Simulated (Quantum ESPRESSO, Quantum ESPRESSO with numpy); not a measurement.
**What limits the mobility in CdH2 (invented, CdI2 type)**

Estimate the carrier mobilities of CdH2 (invented, CdI2 type) from masses, dielectric constants, phonons and deformation potentials. The cell was relaxed beforehand at this level; its volume lies 16.4 % under that of the starting entry.

Main program and level: Quantum ESPRESSO 7.5; DFT PBE, scalar-relativistic, plane waves, SG15 norm-conserving pseudopotentials.

This is a report of a sequence of runs, with most program output left out.

## (1) The starting structure

The structure is trigonal, space group P-3m1 (No. 164). Conventional cell: a = 3.170 Å, b = 3.170 Å, c = 5.156 Å, α = 90.00°, β = 90.00°, γ = 120.00°. Cd has 6 H at 2.09 Å nearest. Nearest to H lie 3 Cd at 2.09 Å. Farther neighbours are not listed.

## (2) Ground state

The self-consistent density of the unstrained cell, on which its band runs build.

Input file scf.in:

```
 &control
    calculation='scf',
    prefix='x',
    outdir='./tmp',
    pseudo_dir='./pseudo',
    tprnfor=.true.,
    tstress=.true.,
 /
 &system
    ibrav=0,
    nat=3,
    ntyp=2,
    ecutwfc=60.0,
    occupations='fixed',
    nbnd=13,
 /
 &electrons
    conv_thr=1.0d-12,
    mixing_beta=0.7,
    electron_maxstep=100,
 /
ATOMIC_SPECIES
 Cd    112.4140  Cd.upf
 H       1.0080  H.upf
CELL_PARAMETERS angstrom
     3.169670941    0.000000000    0.000000000
    -1.584835470    2.745015557    0.000000000
     0.000000000    0.000000000    5.156278578
ATOMIC_POSITIONS crystal
 Cd     0.000000000   0.000000000   0.000000000
 H      0.333333333   0.666666667   0.197676118
 H      0.666666667   0.333333333   0.802323882
K_POINTS automatic
 9 9 4 0 0 0
```

On the command line:

```sh
$ OMP_NUM_THREADS=1 mpirun -n 4 pw.x -nk 4 -in scf.in > scf.out
```

Run time: 6.6 s. Hardware: 4 MPI ranks of Arm Neoverse V1, shared host; peak memory 0.09 GiB; 26 s of CPU time.

A gap read on the k-mesh alone can miss the band edges.

This step gave:

```
free energy                  : -4260.1464 eV
energy per atom              : -1420.0488 eV
volume per atom              : 14.95 Å³
pressure                     : -0.07233 GPa
gap on the ground-state mesh : 1.635 eV
```

At this level the gap is 1.63 eV on the k-mesh of the self-consistent run, which can miss the band edges.

## (3) Curvature at the band edges

Central differences along 13 directions give the curvature at each extremum. Two step lengths are used, which the caption names.

Input file bands.in:

```
 &control
  verbosity = 'high'
    calculation='bands',
    prefix='x',
    outdir='./tmp',
    pseudo_dir='./pseudo',
 /
 &system
  nbnd = 20
    ibrav=0,
    nat=3,
    ntyp=2,
    ecutwfc=60.0,
    occupations='fixed',
 /
 &electrons
  diago_full_acc = .true.
  diago_thr_init = 1.0d-9
    conv_thr=1.0d-12,
    mixing_beta=0.7,
    electron_maxstep=100,
 /
ATOMIC_SPECIES
 Cd    112.4140  Cd.upf
 H       1.0080  H.upf
CELL_PARAMETERS angstrom
     3.169670941    0.000000000    0.000000000
    -1.584835470    2.745015557    0.000000000
     0.000000000    0.000000000    5.156278578
ATOMIC_POSITIONS crystal
 Cd     0.000000000   0.000000000   0.000000000
 H      0.333333333   0.666666667   0.197676118
 H      0.666666667   0.333333333   0.802323882
K_POINTS crystal
 106
   0.333333333  0.333333333  0.000000000 1
   0.353512085  0.323243957  0.000000000 1
   0.333333333  0.350808645  0.000000000 1
   0.333333333  0.333333333  0.032825889 1
   0.347601866  0.338555979  0.000000000 1
   0.347601866  0.313842156  0.000000000 1
   0.347601866  0.326199067  0.023211409 1
   0.347601866  0.326199067 -0.023211409 1
      [... 98 more points cut here ...]
```

On the command line:

```sh
$ OMP_NUM_THREADS=1 mpirun -n 4 pw.x -nk 4 -in bands.in > bands.out
```

Elapsed: 11 s, on 4 MPI ranks; peak memory 0.09 GiB.

Numbers from this step:

```
gap                             : 1.601 eV
least direct gap at the extrema : 2.835 eV
```

Principal masses from central differences at 0.008 and 0.03 1/Å; none where several bands meet, where no mass tensor could be fitted or where the gap at the point is too small for a parabola; 0.04 and 0.08 1/Å away from Γ, extrapolated to zero step, since the plane-wave count jumps with k. Band extrema:

```tsv
band	point	k1	k2	k3	valleys in the zone	degeneracy	E - E_VBM (eV)	direct gap there (eV)	m1 (m_e)	m2 (m_e)	m3 (m_e)	DOS mass of one valley (m_e)	conductivity mass (m_e)	non-parabolicity (1/eV)
conduction	K	0.3333	0.3333	0	2	1	1.601	2.835	0.224	0.224	2.37	0.493	0.321	-
valence	Γ-K 0.71	0.2363	0.2363	0	6	1	0	3.29	0.353	0.651	2.18	0.794	0.621	-
```

The refined gap is 1.601 eV, 33 meV under the value on the ground-state mesh, which misses an extremum.

## (4) Deformation potentials

Levels of different cells share no zero. Differences between bands need none; single edges are taken against the potential at the nuclei and a deep semicore band.

This step: DFT PBE, scalar-relativistic, plane waves, SG15 norm-conserving pseudopotentials (Quantum ESPRESSO with numpy post-processing).

This step gave:

- modulus for uniform scaling (Voigt): 24.9 GPa
- conduction volume potential: -3.585 eV, from the deepest semicore band
- valence volume potential: -1.323 eV, from the deepest semicore band
- longitudinal constants: 67.1, 67.1, 2 GPa, along x, y and z of the run's Cartesian frame, ions relaxed
- effective acoustic potentials: 4.27, 2.13 eV, electrons and holes, as the scattering model takes them: the volume part, with a shear part where a uniaxial potential or b and d were obtained; below cubic symmetry the r.m.s. over the strain directions that were run, each counted once
- bulk modulus: 1.9 GPa
- volume deformation potential of the gap: -2.263 eV, dE_gap/dlnV

Central differences at +-0.01; hydro per unit volume strain; mean over a degenerate set; potential at the nuclei: smooth potential under a Gaussian of 0.2 Å, mean over atoms; neither reference gives absolute potentials. Deformation, by row:

```tsv
strain	band	point	kx (Å⁻¹)	ky (Å⁻¹)	kz (Å⁻¹)	dE/d(strain), from the electrostatic potential at the nuclei (eV)	the same from the deepest semicore band (eV)	lowest branch less the mean (eV)	highest branch less the mean (eV)
hydro	conduction	K	0.661	1.144	0	-3.755	-3.585	-	-
hydro	valence	Γ-K 0.71	-0.937	0	0	-1.492	-1.323	-	-
xx	conduction	K	0.661	1.144	0	-6.182	-5.941	-	-
xx	valence	Γ-K 0.71	-0.937	0	0	-5.245	-5.004	-	-
xx	valence	Γ-K 0.71	-0.468	-0.811	0	-0.085	0.156	-	-
zz	conduction	K	0.661	1.144	0	1.1	1.116	-	-
zz	valence	Γ-K 0.71	-0.937	0	0	-0.861	-0.845	-	-
```

One per cent more volume, by uniform scaling, moves the gap of 1.60 eV by -23 meV.

## (5) Zone-centre phonons and dielectric response

The response to fields and displacements at Γ gives ε∞, the Born charges and the optical modes.

This step: DFT PBE, scalar-relativistic, plane waves, SG15 norm-conserving pseudopotentials (Quantum ESPRESSO 7.5).

Input file ph.in:

```
phonons
 &inputph
    prefix='x',
    outdir='./tmp',
    fildyn='g.dyn',
    tr2_ph=1.0d-16,
    epsil=.true.,
 /
0.000000000 0.000000000 0.000000000
```

scf.in is that of step 2.

On the command line:

```sh
$ OMP_NUM_THREADS=1 mpirun -n 4 ph.x -nk 4 -in ph.in > ph.out
```

Elapsed: 2.6 min, on 4 MPI ranks; peak memory 0.14 GiB; 10 min of CPU time.

ε∞:

```
7.51 0.00 0.00
0.00 7.51 0.00
0.00 0.00 2.64
```

Born charge (rows field, columns displacement), before the sum rule (e), principal values of the symmetric part by kind of site:

```tsv
atom	atoms with these values	low	middle	high	mean
Cd1	1	0.72	2.74	2.74	2.07
H2	2	-1.37	-1.37	-0.36	-1.03
```

In full for H2:

```
-1.37  0.00  0.00
 0.00 -1.37  0.00
 0.00  0.00 -0.36
```

Normalised displacements of the dynamical-matrix file; no sum rule. The modes at Γ (shares of kinetic energy by element, %) (negative means imaginary):

```tsv
mode	frequency (cm⁻¹)	symmetry	Cd %	H %
1	-5.1	E_u L_3' I	98	2
2	-5.1	E_u L_3' I	98	2
3	3.5	A_2u L_2' I	98	2
4	290.0	E_u L_3' I	2	98
5	290.0	E_u L_3' I	2	98
6	765.4	A_2u L_2' I	2	98
7	822.2	E_g L_3 R	0	100
8	822.2	E_g L_3 R	0	100
9	962.6	A_1g L_1 R	0	100
```

Displacements in mode 4 (290.0 cm⁻¹), the largest set to 1:
```
Cd1 -0.01 -0.02  0.00
H2   0.44  1.00  0.00
H3   0.44  1.00  0.00
```

Displacements in mode 9 (962.6 cm⁻¹), the largest set to 1:
```
Cd1  0.00  0.00  0.00
H2   0.00  0.00 -1.00
H3   0.00  0.00  1.00
```

The principal values of the ε∞ are 2.64, 7.51 and 7.51. Mean Born charge (rows field, columns displacement), before the sum rule: Cd1 2.07, H2 -1.03 e.

## (6) Modes, infrared intensities and the static constant

The dynamical matrix is diagonalised with the sum rule, and the modes' dipoles give the ionic part of the static constant.

Input file dynmat.in:

```
 &input
    fildyn='g.dyn',
    asr='simple',
    fileig='dynmat.eig',
    lperm=.true.,
 /
```

On the command line:

```sh
$ dynmat.x -in dynmat.in > dynmat.out
```

The job ended after 0.46 s (1 thread; peak memory 0.14 GiB).

Unit eigenvectors of the mass-weighted matrix after the sum rule; no LO-TO term. Modes at Γ, with each element's share of the kinetic energy:

```tsv
mode	frequency (cm⁻¹)	symmetry	Cd %	H %
1	0.0	E_u L_3' I	98	2
2	0.0	E_u L_3' I	98	2
3	0.0	A_2u L_2' I	98	2
4	291.4	E_u L_3' I	2	98
5	291.4	E_u L_3' I	2	98
6	765.4	A_2u L_2' I	2	98
7	822.7	E_g L_3 R	0	100
8	822.7	E_g L_3 R	0	100
9	962.6	A_1g L_1 R	0	100
```

Each mode apart, no LO-TO term. Infrared lines, with heights relative to the strongest:

```tsv
position (cm⁻¹)	lines merged	label	IR intensity, relative
291	2	E_u L_3' I	100
765	1	A_2u L_2' I	3.5
823	2	E_g L_3 R	0.0
963	1	A_1g L_1 R	0.0
```

ε₀ (ions relaxed, fixed cell):

```
56.30  0.00  0.00
 0.00 56.30  0.00
 0.00  0.00  3.14
```

The highest mode in this list at Γ, 962.6 cm⁻¹, is mostly motion of H (100 % of the kinetic energy). The strongest infrared line lies at 291 cm⁻¹ (E_u L_3' I).

## (7) Zone-centre modes with the field of longitudinal waves

Input file dynmat.in:

```
 &input
    fildyn='g.dyn',
    asr='simple',
    fileig='dynmat.eig',
    q(1)=1.0,
    q(2)=0.0,
    q(3)=0.0,
 /
```

On the command line:

```sh
$ dynmat.x -in dynmat.in > dynmat.out
```

Elapsed: 0.45 s, on 1 thread; peak memory 0.14 GiB.

## (8) Zone-centre modes with the field of longitudinal waves

Input file dynmat.in:

```
 &input
    fildyn='g.dyn',
    asr='simple',
    fileig='dynmat.eig',
    q(1)=0.0,
    q(2)=0.0,
    q(3)=1.0,
 /
```

On the command line:

```sh
$ dynmat.x -in dynmat.in > dynmat.out
```

Wall time 0.45 s (1 thread); peak memory 0.14 GiB.

## (9) Models fed with these numbers

The masses and dielectric data now enter closed formulas: Feynman's polaron for polar coupling, and, with the potentials and the stiffness, relaxation times for acoustic, polar and impurity scattering.

This step: DFT PBE, scalar-relativistic, plane waves, SG15 norm-conserving pseudopotentials (Quantum ESPRESSO with numpy post-processing).

This step gave:

| Item | Value |
| --- | --- |
| electron hydrogenic level | 2.94 meV, effective-mass donor or acceptor, conductivity mass and static constant |
| electron bohr radius | 63.5 Å |
| hole hydrogenic level | 5.68 meV, effective-mass donor or acceptor, conductivity mass and static constant |
| hole bohr radius | 32.9 Å |
| Fröhlich estimate of the gap shift | -270 meV, zero-point, weak-coupling estimate |
| Wannier exciton binding | 83.2, 1.94 meV, with eps_inf and with eps_static |

Parabolic valleys; elastic rates added, polar scattering with in-scattering (Rode's ladder). Electrons at 300 K, model:

```tsv
n = N_ionised (cm^-3)	mobility (cm²/Vs)	|S| (uV/K)	conductivity (S/cm)	power factor (uW/cm K²)
1.00e15	491	1016	0.0786	0.0813
1.00e16	489	818	0.784	0.525
1.00e17	480	621	7.7	2.97
1.00e18	440	428	70.5	12.9
1.00e19	337	238	540	30.7
1.00e20	178	72	2860	14.6
```

Parabolic valleys; elastic rates added, polar scattering with in-scattering (Rode's ladder). Holes at 300 K, model:

```tsv
n = N_ionised (cm^-3)	mobility (cm²/Vs)	|S| (uV/K)	conductivity (S/cm)	power factor (uW/cm K²)
1.00e15	263	1178	0.0422	0.0585
1.00e16	263	979	0.421	0.404
1.00e17	259	782	4.15	2.54
1.00e18	241	588	38.6	13.3
1.00e19	191	397	307	48.3
1.00e20	132	200	2120	84.8
```

Isotropic Froehlich model, one effective LO mode; binding, v, w, mass and radius near 0 K, while the mobility takes v and w at 300 K. Polarons, by row:

```tsv
carrier	Froehlich alpha	alpha hw (meV)	Feynman binding energy (meV)	v	w	model mass v²/w² (band masses)	radius (Å)	Hellwarth mobility at 300 K (cm²/Vs)
electron	1.17	119	121	3.08	2.79	1.22	20.4	191
hole	1.49	151	154	3.12	2.75	1.29	14.2	72.3
```

300 K, model. Table of mobility by carriers; values in cm²/Vs:

```tsv
carriers (cm^-3)	electron, mobility	hole, mobility
1.0e15	491	263
1.0e16	489	263
1.0e17	480	259
1.0e18	440	241
1.0e19	337	191
1.0e20	178	132
```

Models at n = N_ionised = 1e16 cm^-3; no intervalley or optical deformation scattering. The electron mobility by temperature; values in cm²/Vs:

```tsv
temperature (K)	Hellwarth polaron	acoustic	polar optical	impurity	total
100	1.8e5	7110	2.2e6	1.6e5	5980
150	5290	3870	44600	2.5e5	3270
200	965	2520	6350	3.6e5	1680
300	191	1370	836	6.1e5	489
400	88.7	889	281	8.8e5	205
500	56.8	636	140	1.2e6	112
700	34.5	384	62.1	1.8e6	52.7
```

Models at n = N_ionised = 1e16 cm^-3; no intervalley or optical deformation scattering. The hole mobility by temperature; values in cm²/Vs:

```tsv
temperature (K)	Hellwarth polaron	acoustic	polar optical	impurity	total
100	69400	7230	8.7e5	94900	5650
150	2010	3940	18100	1.6e5	2890
200	366	2560	2580	2.3e5	1190
300	72.3	1390	339	3.8e5	263
400	33.6	904	114	5.5e5	98.9
500	21.5	647	57	7.4e5	51.6
700	13.1	390	25.2	1.2e6	23.5
```

Formulas: α = (e²/4πε₀ħ)(1/ε∞ − 1/ε₀)√(m/2ħω) with the density-of-states mass of one valley; Feynman's variational v and w at temperature (Ōsaka), with Hellwarth's mobility on the conductivity mass; acoustic rate ∝ D² kT g(E)/C; Brooks–Herring impurities; elastic rates added at each energy, and the polar term solved with its in-scattering on Rode's ladder of energies E ± ħω; hydrogenic level 13.6 eV · m/ε₀² on the conductivity mass. The relaxation-time rows were computed again from the same inputs, since a first pass had left out the in-scattering and read low.

The models took:

| Quantity | Value |
| --- | --- |
| masses from | DFT PBE, scalar-relativistic, plane waves, SG15 norm-conserving pseudopotentials  |
| coupling from | DFT PBE, scalar-relativistic, plane waves, SG15 norm-conserving pseudopotentials  |
| ε∞ | 5.885  |
| ε static | 38.58  |
| LO energy | 101.2 meV, effective (Hellwarth-Biaggio B) |
| longitudinal modulus | 45.4 GPa |
| potential reference | deepest semicore band  |
| electron DOS mass | 0.493 m_e, one valley and band |
| electron conductivity mass | 0.321 m_e |
| electron valleys or bands | 2  |
| electron deformation potential | 4.27 eV (0.5 at least) |
| hole DOS mass | 0.794 m_e, one valley and band |
| hole conductivity mass | 0.621 m_e |
| hole valleys or bands | 6  |
| hole deformation potential | 2.13 eV (0.5 at least) |

## (10) Results

* electron polaron: α = 1.17, binding 121 meV, Hellwarth mobility (polar modes) 191 cm²/Vs at 300 K
* hole polaron: α = 1.49, binding 154 meV, Hellwarth mobility (polar modes) 72.3 cm²/Vs at 300 K
* electron mobility, model, 300 K, 1e17 cm⁻³: 480 cm²/Vs
* hole mobility, model, 300 K, 1e17 cm⁻³: 259 cm²/Vs
* electron hydrogenic level: 2.94 meV, effective-mass donor or acceptor, conductivity mass and static constant
* electron bohr radius: 63.5 Å
* hole hydrogenic level: 5.68 meV, effective-mass donor or acceptor, conductivity mass and static constant
* hole bohr radius: 32.9 Å
* Fröhlich estimate of the gap shift: -270 meV, zero-point, weak-coupling estimate
* Wannier exciton binding: 83.2, 1.94 meV, with eps_inf and with eps_static

The relaxation-time mobilities include in-scattering, computed again from the inputs after a first pass without it. Both carriers couple with intermediate strength, and form large polarons of raised mass. The continuum model cannot tell whether a carrier traps itself on a few atoms, as holes do in many halides and oxides. Two models stand side by side: the polaron model dresses the carrier and counts polar modes alone, while the relaxation-time model keeps the bare mass and adds acoustic and impurity scattering, so their mobilities need not agree. Hellwarth's formula also reads low where kT is well under the phonon energy, by about 3kT/2ħω. For electrons at 300 K and 1e16 cm⁻³ the polar optical scattering limits the model's mobility. For holes at 300 K and 1e16 cm⁻³ the polar optical scattering limits the model's mobility. The masses differ strongly by direction, which one averaged mobility hides. These are closed-form models on parabolic, isotropic bands, good for trends. They leave out intervalley, optical deformation and piezoelectric scattering, so where polar coupling is weak the mobilities can be several times too high, for holes up to ten times. Semilocal functionals usually give gaps that are too small, and light masses that are too light along with them. Spin–orbit coupling is left out, which can shift and split bands of the heavier elements. The structure was built on a prototype and is not known to exist; its stability against other structures was not tested.

[Launcher and loader lines and one remark on files are left out of these logs.]

[Logs are printed without paths, hosts, clocks, repeated set-up lines and the standing remarks that a program may print on its own settings, such as how far it seeks lower states.]

[Hosts, paths, dates, database ids (printed as entryN), source tags and the programs' standing remarks are cut or masked in the printed files.]
